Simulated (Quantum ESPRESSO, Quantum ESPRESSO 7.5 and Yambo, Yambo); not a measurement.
**Ti2CO2 (MXene monolayer): G0W0 on several meshes in Yambo**

Aim: the GW shift of Ti2CO2 (MXene monolayer) against the k mesh.

Program: Quantum ESPRESSO 7.5 and Yambo 5.3.0. Level of theory: PBE and many-body steps on it, plane waves. Results are calculated unless marked as measured.

This is a report of a sequence of runs, with most program output left out.

## Step 1: The starting structure

The cell holds 5 atoms: 1 C, 2 Ti and 2 O. Cell: a = 3.029 Å, b = 3.029 Å, c = 18.000 Å, α = 90.0°, β = 90.0°, γ = 120.0°. Vacuum lies along c.

The structure was relaxed with PBE. The runs that relaxed it are not among those shown.

## Step 2: Empty states on the mesh, 6×6×1 mesh, 210 bands

This step: Quantum ESPRESSO 7.5; DFT, PBE, plane waves, norm-conserving pseudopotentials.

The sums over transitions need many empty states on a uniform mesh; this step solves for them.

pw.in

```
&control
  calculation = 'nscf'
  prefix = 'x'
  outdir = 'o'
  pseudo_dir = 'pseudo'
/
&system
  ibrav = 0
  nat = 5
  ntyp = 3
  ecutwfc = 76.0
  nbnd = 210
  force_symmorphic = .true.
/
&electrons
  conv_thr = 1e-9
  electron_maxstep = 80
  diago_full_acc = .true.
  diago_thr_init = 5e-6
/
ATOMIC_SPECIES
  C 12.011 C.upf
  Ti 47.867 Ti.upf
  O 15.999 O.upf
CELL_PARAMETERS angstrom
  3.0291313401 -0.0000000000 0.0000000000
  -1.5145656700 2.6233046919 0.0000000000
  0.0000000000 0.0000000000 18.0000000000
ATOMIC_POSITIONS crystal
  C 0.0000000000 0.0000000000 0.5000000000
  Ti 0.3333333333 0.6666666667 0.5725987754
  Ti 0.6666666667 0.3333333333 0.4274012246
  O 0.6666666667 0.3333333333 0.6228030389
  O 0.3333333333 0.6666666667 0.3771969611
K_POINTS automatic
  6 6 1 0 0 0
```

Started as:

```sh
$ OMP_NUM_THREADS=1 mpirun -n 4 pw.x -nk 4 -in pw.in > pw.out
```

Run time: 49 s. Hardware: 4 MPI ranks of Arm Neoverse V1, shared host; peak memory 1 GiB.

Numbers from this step:

```
gap                                                           : 0.3448 eV
k of the valence top                                          : 0, 0, 0
k of the conduction bottom                                    : 0, -0.5, 0
least direct gap                                              : 0.6500 eV
k points computed                                             : 7
lowest point of the top converged band, above the valence top : 64.9001 eV
```

On this mesh the gap is 0.345 eV.

The density comes from a self-consistent run that is not shown.

## Step 3: Conversion and set-up

This step: Yambo 5.3.0; conversion and set-up on PBE, plane waves, norm-conserving pseudopotentials.

The states are converted to the many-body program's format and the q mesh is built.

Started as:

```sh
$ (cd o/x.save; p2y > p2y.log; mv SAVE ../..); yambo > setup.log
```

## Step 4: 6×6×1

Now the one-shot GW correction: screening in the RPA, then the self-energy of the levels asked for.

This step: G0W0 on PBE, plane waves, norm-conserving pseudopotentials.

gw2.in

```
HF_and_locXC
gw0
dyson
ppa
em1d
rim_cut
rim_w
RandQpts= 3000000
RandGvec= 100 RL
CUTGeo= "slab z"
RandGvecW= 9 RL
EXXRLvcs= 76 Ry
VXCRLvcs= 304 Ry
Chimod= "HARTREE"
% BndsRnXp
 1 | 108 |
%
NGsBlkXp= 9.5 Ry
% LongDrXp
 1 | 1 | 0 |
%
% GbndRnge
 1 | 108 |
%
DysSolver= "n"
ExtendOut
PPAPntXp= 27.21138 eV
% QPkrange
 1 | 1 | 19 | 22 |
 4 | 4 | 19 | 22 |
%
```

Started as:

```sh
$ OMP_NUM_THREADS=1 mpirun -n 4 yambo -F gw2.in -J gw2 -C gw2 > gw2.log
```

Numbers from this step:

```yaml
g0w0_gap_on_the_points_computed: 0.9591 eV
starting_gap_on_the_mesh: 0.3448 eV
k_of_the_valence_top: 0, 0, 0
k_of_the_conduction_bottom: 0, -0.5, 0
least_direct_g0w0_gap_on_the_computed_points: 1.439 eV
z_at_the_valence_top: 0.6592
z_at_the_conduction_bottom: 0.6466
```

The gap on the mesh goes from 0.34 eV to 0.96 eV, a correction of +0.61 eV.

## Step 5: Empty states on the mesh, 9×9×1 mesh, 108 bands

This step: Quantum ESPRESSO 7.5; DFT, PBE, plane waves, norm-conserving pseudopotentials.

Changes to pw.in since step 2:

```diff
@@ -11,3 +11,3 @@
   ecutwfc = 76.0
-  nbnd = 210
+  nbnd = 108
   force_symmorphic = .true.
@@ -35,2 +35,2 @@
 K_POINTS automatic
-  6 6 1 0 0 0
+  9 9 1 0 0 0
```

Started as:

```sh
$ OMP_NUM_THREADS=1 mpirun -n 4 pw.x -nk 4 -in pw.in > pw.out
```

Run time: 32 s. Hardware: 4 MPI ranks; peak memory 0.69 GiB.

This step gave:

```yaml
gap: 0.3600 eV
k_of_the_valence_top: 0, 0, 0
k_of_the_conduction_bottom: 0, 0.4444, 0
least_direct_gap: 0.6500 eV
k_points_computed: 12
lowest_point_of_the_top_converged_band_above_the_valence_top: 37.36 eV
```

On this mesh the gap is 0.360 eV.

## Step 6: Conversion and set-up

This step: Yambo 5.3.0; conversion and set-up on PBE, plane waves, norm-conserving pseudopotentials.

Started as:

```sh
$ (cd o/x.save; p2y > p2y.log; mv SAVE ../..); yambo > setup.log
```

## Step 7: 9×9×1

This step: G0W0 on PBE, plane waves, norm-conserving pseudopotentials.

gw12.in, as its differences from gw2.in of step 4:

```diff
@@ -29,3 +29,3 @@
  1 | 1 | 19 | 22 |
- 4 | 4 | 19 | 22 |
+ 5 | 5 | 19 | 22 |
 %
```

Started as:

```sh
$ OMP_NUM_THREADS=1 mpirun -n 4 yambo -F gw12.in -J gw12 -C gw12 > gw12.log
```

This step gave:

| Quantity | Value |
| --- | --- |
| G0W0 gap on the points computed | 1.129 eV |
| starting gap on the mesh | 0.3600 eV |
| k of the valence top | 0, 0, 0 |
| k of the conduction bottom | 0, 0.4444, 0 |
| least direct G0W0 gap on the computed points | 1.600 eV |
| Z at the valence top | 0.7086 |
| Z at the conduction bottom | 0.6975 |

Against G0W0 in Yambo (6×6×1 mesh, 108 bands, screening to 129.3 eV, Godby-Needs plasmon pole), the gap moves by +0.169 eV.

## Step 8: Side by side

```
  run   mesh  bands  screening cutoff (eV)  DFT gap (eV)  gap on the mesh (eV)  direct (eV)
6×6×1  6×6×1    108                  129.3         0.345                 0.959        1.439
9×9×1  9×9×1    108                  129.3         0.360                 1.129        1.600
```

## Step 9: What came out

| Property | Result |
| --- | --- |
| 6×6×1 | 0.959 eV |
| 9×9×1 | 1.129 eV |
| known limits | not at the basis limit |

9×9×1: +0.169 eV against 6×6×1, +0.015 eV of it in the start. Bands and cutoff are finite, so the gap is not at the basis limit. The miss can reach some tenths of an eV and take either sign; the mesh is an error of its own. In the G0W0 runs levels were corrected at 2 k points alone, so a gap called «on the mesh» is the least over those, and an edge elsewhere would be missed.

[Paths, hosts, dates, memory and timing lines, banners, echoed tables and standing remarks are left out of the program output.]

[Logs are printed without paths, hosts, clocks, repeated set-up lines and the standing remarks that a program may print on its own settings, such as how far it seeks lower states.]

[Runs of the session that timed out or met a known fault of the program may be left out.]

[Hosts, paths, dates, database ids (printed as entryN), source tags and the programs' standing remarks are cut or masked in the printed files.]
